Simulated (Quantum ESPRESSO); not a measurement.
# The (110) face of zinc-blende GaP (18-atom slab): surface electronic structure, part 2 of 2

Wanted: the bands by layer, the work function or ionisation potential, and valence spectra of the (110) face of zinc-blende GaP (18-atom slab).

Quantum ESPRESSO 7.5; DFT, PBEsol, plane waves, ultrasoft GBRV pseudopotentials, scalar-relativistic.

So far, gap on the k-mesh (eV): step 3 (self-consistent run) 0.991.

## (5) Projected DOS and spectra (continued)

Broadened DOS, unweighted empty DOS against E, zero at the valence-band maximum; read off at these points:

```
E (eV)  broadened DOS, unweighted empty DOS (states/eV/cell)
 -0.95                                                     0
 -0.75                                                     0
 -0.55                                                     0
 -0.25                                                     0
 -0.05                                                     0
  0.15                                                1.2e-4
  0.35                                               0.00223
  0.65                                                0.0535
  0.85                                                 0.231
  1.05                                                 0.690
  1.25                                                  1.54
  1.55                                                  3.41
  1.75                                                  5.12
  1.95                                                  6.90
  2.15                                                  8.19
  2.45                                                  10.2
  2.65                                                  11.8
  2.85                                                  12.7
  3.05                                                  12.4
  3.35                                                  10.6
  3.55                                                  9.38
  3.75                                                  9.66
```

The spectra weight each projected shell by its atomic cross section (Dirac–Hartree–Slater) and angular factor, for unpolarised light with the analyser at 90° from the beam. Broadening, on top of any smearing of the DOS itself: a Gaussian of 0.35 eV and a Lorentzian of 0.05 eV plus 0 times the binding energy (full widths). Each atom is damped by exp[−depth/(λ cos θ)], θ = 75° from the normal, λ from the universal curve. Curves are cut 10 eV under the photon energy, above any shell that the free atom's threshold puts out of reach, or at the lower edge of the window: 11.2 eV at 21.2 eV, 16.6 eV at 150 eV, 16.6 eV at 1486.7 eV and 16.6 eV at 9251.7 eV. Dipole terms alone, which is rough above 3 keV; no background, satellites or final-state effects.

How the area divides among the shells (%):

```
shell  21.2 eV  150 eV  1486.7 eV  9251.7 eV
 P 3s      5.1     2.1        7.6       30.8
 P 3p     67.1     4.5        3.3        2.2
Ga 4p     27.4     0.2        2.4        5.5
Ga 3d      0.0    92.6       82.6       25.6
Ga 4s      0.4     0.5        4.1       35.9
```

Cross sections used, in Mb an electron:

```
shell  21.2 eV  150 eV  1486.7 eV  9251.7 eV
 P 3s    0.075   0.054     7.5e-4     7.2e-6
 P 3p     0.40   0.052     1.6e-4     2.9e-7
Ga 4p     0.35  0.0076     2.1e-4     1.3e-6
Ga 3d        -    0.57     0.0015     1.2e-6
Ga 4s   0.0091   0.022     5.8e-4     1.2e-5
```

## (6) Bands by layer

The bands are solved at chosen points on the fixed potential, and their plane-wave coefficients give each state's share by layer.

File bands.in:

```
&control
  calculation = 'bands'
  prefix = 'pes'
  outdir = './tmp'
  pseudo_dir = './pp'
  verbosity = 'high'
/
&system
  ibrav = 0
  nat = 18
  ntyp = 2
  ecutwfc = 40.0
  ecutrho = 200.0
  occupations = 'smearing'
  nbnd = 129
  smearing = 'fd'
  degauss = 0.00147
/
&electrons
  conv_thr = 1.1e-07
  mixing_beta = 0.3
  electron_maxstep = 120
  mixing_mode = 'local-TF'
  diago_full_acc = .true.
/
ATOMIC_SPECIES
P 30.9738 p_pbesol_v1.5.uspp.F.UPF
Ga 69.7230 ga_pbesol_v1.4.uspp.F.UPF
CELL_PARAMETERS angstrom
 3.854438940 0.000000000 0.000000000
 0.000000000 5.451001510 0.000000000
 0.000000000 0.000000000 29.717755080
ATOMIC_POSITIONS crystal
P 0.500000000 0.259003410 0.766741290
Ga 0.000000000 0.048374330 0.745569340
Ga 0.500000000 0.477897320 0.697551300
P 0.000000000 0.730673530 0.694098180
Ga 0.000000000 -0.005309590 0.629685360
P 0.500000000 0.245924830 0.629844020
Ga 0.500000000 0.500000000 0.564850780
P 0.000000000 0.750000000 0.564850780
Ga 0.000000000 0.000000000 0.500000000
P 0.500000000 0.250000000 0.500000000
Ga 0.500000000 0.500000000 0.435149220
P 0.000000000 0.750000000 0.435149220
Ga 0.000000000 -0.005309590 0.370314640
P 0.500000000 0.245924830 0.370155980
Ga 0.500000000 0.477897320 0.302448700
P 0.000000000 0.730673530 0.305901820
Ga 0.000000000 0.048374330 0.254430660
P 0.500000000 0.259003410 0.233258710
K_POINTS crystal
36
 0.50000000 0.00000000 0.00000000 1
 0.45000000 0.00000000 0.00000000 1
 0.40000000 0.00000000 0.00000000 1
 0.35000000 0.00000000 0.00000000 1
 0.30000000 0.00000000 0.00000000 1
 0.25000000 0.00000000 0.00000000 1
 ! [... 28 more points ...]
 0.50000000 0.12500000 0.00000000 1
 0.50000000 0.06250000 0.00000000 1
```

On the command line:

```sh
$ OMP_NUM_THREADS=1 mpirun -n 4 pw.x -nk 4 -in bands.in > bands.out
```

Wall time 9.8 min (4 MPI ranks of AMD EPYC 9R14 (Zen 4), shared host); 39 min of CPU time.

A(k,E), total over k along the path and E. Zero: valence-band maximum.

Values in eV⁻¹, 12 rows by 16 columns, each cell a mean:
```
 3.3  3.9  6.0  6.6  7.5  7.1  6.1  6.7  7.8  7.4  5.1  6.2  7.5  5.4  3.5  2.9
 5.2  5.7  6.2  7.3  5.0  3.7  3.7  3.3  3.8  6.1  5.9  4.8  4.8  4.8  5.0  5.3
 5.3  4.8  4.2  4.4  5.3  6.7  6.8  6.0  5.4  2.8  2.7  2.6  2.2  4.2  5.3  5.5
 2.5  2.0  0.6  0.5  1.7  1.5  1.5  2.1  1.4  0.2  0.3  1.0  1.3  1.6  2.1  2.4
 0.3  0.2  0.3  1.0  3.1  2.2  0.6  0.4  0.3  0.3  0.2  0.2  0.2  0.2  0.2  0.3
 2.1  2.3  3.3  5.6  5.3  6.4  8.0  7.4  6.2  5.3  3.9  3.5  3.1  2.4  2.1  2.1
 4.8  5.5  5.4  4.8  4.2  4.5  5.8  8.9 10.1  5.8  6.1  5.6  5.6  5.9  5.0  4.8
 7.7  6.4  6.1  6.1  5.2  4.9  4.5  1.5  1.2  5.8  3.9  4.4  5.0  5.6  8.2  7.9
 3.0  4.4  5.4  3.6  3.2  2.8  1.7  2.2  2.7  1.5  3.5  3.8  3.8  3.5  2.3  2.7
 1.4  2.2  1.6  1.5  1.4  1.4  1.4  2.2  2.3  3.7  1.8  0.3  0.2  0.2  0.3  0.5
 5.2  2.9  1.9  1.6  1.7  2.5  3.3  2.3  2.3  3.0  6.1  4.8  3.0  3.9  6.0  6.2
 2.1  2.6  2.6  2.3  2.3  1.8  1.3  1.6  1.6  1.1  0.8  3.8  5.6  4.7  2.5  2.2
```
Columns: k along the path (Å⁻¹) from 0 to 2.78 (not evenly spaced); rows upwards: E (eV) from -7.22 to 4.71.

A(k,E), top over k along the path and E. Zero: valence-band maximum.

Ten even steps from '0' (0.03 eV⁻¹) to '9' (3.10 eV⁻¹), each cell a mean:
```
1222223455554443343457544333454422111
2223445445553333456664333443322112222
3342235542222232222123443334442222333
4334543443333333322343233322235555544
2333123354445654444323433211011233222
1112321113443334433330001232223321121
3332000000000000011000000001110013333
0000000000000000000000000000000000000
0000000001321000000000000000000000000
0001112345445665321222222111111100000
4433333444344446899865544444333334444
3334333311122245678863444333334444433
5555444344444433321255223443334433445
3333334443333332100003521134443444333
2222244543332221110000253222333344432
2223443111111110112220002322221100012
0002211111111001110113200000000000000
0021110011100011122222340000000000000
3211011000001111111111235200000000133
5532111111111222111111123764223567755
1123222222221111111111000135666432111
0000000000000000000000000000110000000
```
Columns: k along the path (Å⁻¹) from 0 to 2.78 (not evenly spaced); rows upwards: E (eV) from -7.22 to 4.71.

A(k,E), middle over k along the path and E. Zero: valence-band maximum.

Ten even steps from '_' (0.1 eV⁻¹) to '@' (7.0 eV⁻¹), each cell a mean:
```
..........::::::::::----==++++========++====----::::==++##**++--::::......
......::----**==::--====::......::::::::----........::----::..............
::::::::::--::====--....____..............::::----::::..__::........::::::
::::::----::::--::::------::::::::....::======----::........--------::::::
::::--::::::::..::::::::--====------==--::________......__....::====--::::
--::::....________..::::......::::......____________________________::----
__________________________________________________________________________
__________________________________________________________________________
__________________......__________________________________________________
______________..::--::--------..__________________________________________
____________::::--::::::::::--++++==----==--::::..........________________
..........::::::............::::--##@@##==--====--------------::::::......
....::==--::::::::::::::::::::------::==++::....----::::::::::==--::::....
******--::--::::::::::::::------::______..++::..__..::::::....::--====++**
++------====------::::::::::::______________====........::::::--++++**++++
....::::------::::::::::::..________....________--------==----::..______..
______::..________....____________..........______________________________
____..__________________________..........::--____________________________
::..__________________________..____________..--::__________________..::::
::::..________________......::..____________....--==..________..::==--::::
::::------::::::::::..::::::::::::::::::::::::....::************==--::::::
________________________________________________________..________________
```
Columns: k along the path (Å⁻¹) from 0 to 2.78 (not evenly spaced); rows upwards: E (eV) from -7.22 to 4.71.

Peaks of A(k,E) at the labelled points: for each region the eleven nearest the zero at most, each over 6 % of that point's highest, and the highest may be left out; weight and spread sum the levels within three half widths or 0.3 eV, so near peaks share levels. Peaks of the spectral function, the first 40 of 132 rows:

```
point  weight on  E (eV)  A (1/eV)  weight near the peak  rms spread of levels (eV)
    X      total   -2.04      7.55                     3                      0.102
    X      total   -1.88     6.468                     4                      0.159
    X      total    -1.7     5.891                     3                      0.158
    X      total   -1.48     5.114                     2                      0.107
    X      total   -0.98     5.234                     2                      0.074
    X      total   -0.86     5.188                     2                      0.074
    X      total    1.04     6.539                     2                      0.041
    X      total    1.84     8.268                     3                      0.083
    X      total    1.98     6.681                     4                      0.149
    X      total    2.18     6.443                     3                      0.131
    X      total     2.3     6.118                     2                      0.065
    X        top   -2.52     1.773                 0.616                       0.09
    X        top   -2.04     2.242                 1.011                      0.105
    X        top   -1.88     2.364                 1.348                      0.155
    X        top    -1.7     1.922                 0.957                      0.147
    X        top    -1.5     1.169                 0.536                      0.104
    X        top   -0.98     2.215                 0.839                      0.074
    X        top   -0.86     2.039                 0.839                      0.074
    X        top    1.04     2.549                 0.792                      0.041
    X        top     1.8     0.974                 0.326                       0.09
    X        top       2     0.879                 0.597                      0.167
    X        top    2.18     1.475                 0.562                      0.112
    X     middle   -2.74     6.477                 3.434                      0.155
    X     middle    -2.1     1.734                 0.491                      0.072
    X     middle    -1.7     1.309                 0.726                      0.123
    X     middle   -1.48     2.104                 0.682                      0.099
    X     middle   -0.86      0.65                 0.181                      0.068
    X     middle       1     1.058                 0.285                      0.038
    X     middle    1.84     4.115                 1.611                      0.083
    X     middle    1.98     3.706                  1.77                      0.114
    X     middle     2.3     2.816                 0.722                      0.054
    X     middle    2.74     2.019                 0.764                      0.093
    X     middle     2.9     1.906                 1.284                      0.189
    Γ      total    -2.6     8.882                     3                      0.108
    Γ      total   -2.38     5.754                     3                      0.108
    Γ      total   -2.02     11.91                     3                      0.021
    Γ      total    -1.6     4.878                     1                          0
    Γ      total   -1.02     10.32                     3                      0.043
    Γ      total   -0.64     5.179                     1                          0
    Γ      total   -0.24     10.21                     5                      0.109
```

## (7) Results

| Property | Result |
| --- | --- |
| ionisation potential | 5.31 eV |
| electron affinity (Kohn–Sham) | 4.32 eV |

What this shows: The valence top of the (110) face of zinc-blende GaP (18-atom slab) lies 5.31 eV below the vacuum and the lowest empty level 4.32 eV. Only the strongest levels a point were stored, too few to count surface states. At 21.2 eV the valence spectrum has its highest listed peaks within 10.8 eV at 0.8 eV (P 3p), 1.7 eV (P 3p), 6.2 eV (P 3p) and 9.8 eV (Ga 4p). At 1486.7 eV the valence spectrum has its highest listed peaks within 13 eV at 1.9 eV (mixed, P 3p leading), 2.6 eV (mixed, P 3p leading), 3.2 eV (mixed, P 3p leading), 6.3 eV (Ga 4s) and 9.9 eV (P 3s), and the deeper Ga 3d line at 14.5 eV is higher still (without the spin–orbit splitting that a measurement shows). The shell named is the one with most of the intensity, cross sections included, not always the one with most states there. In the main run, from 1486.7 eV towards hard X-rays the Ga 4s share grows by 32 points, as its cross section falls more slowly with photon energy than those of the shells it gains on. Semilocal functionals put filled localised shells such as Ga 3d too near the top of the filled states. The affinity uses the Kohn–Sham gap, which is too small, so the true affinity is lower and the true ionisation potential usually higher.

[Logs are printed without paths, hosts, clocks, repeated set-up lines and the standing remarks that a program may print on its own settings, such as how far it seeks lower states.]

[Hosts, paths, dates, database ids (printed as entryN), source tags and the programs' standing remarks are cut or masked in the printed files.]

[Maps of the electrostatic potential energy from the unnamed code leave out the sawtooth potential of an applied field or a dipole correction, so their vacuum need not be flat; work functions include it.]
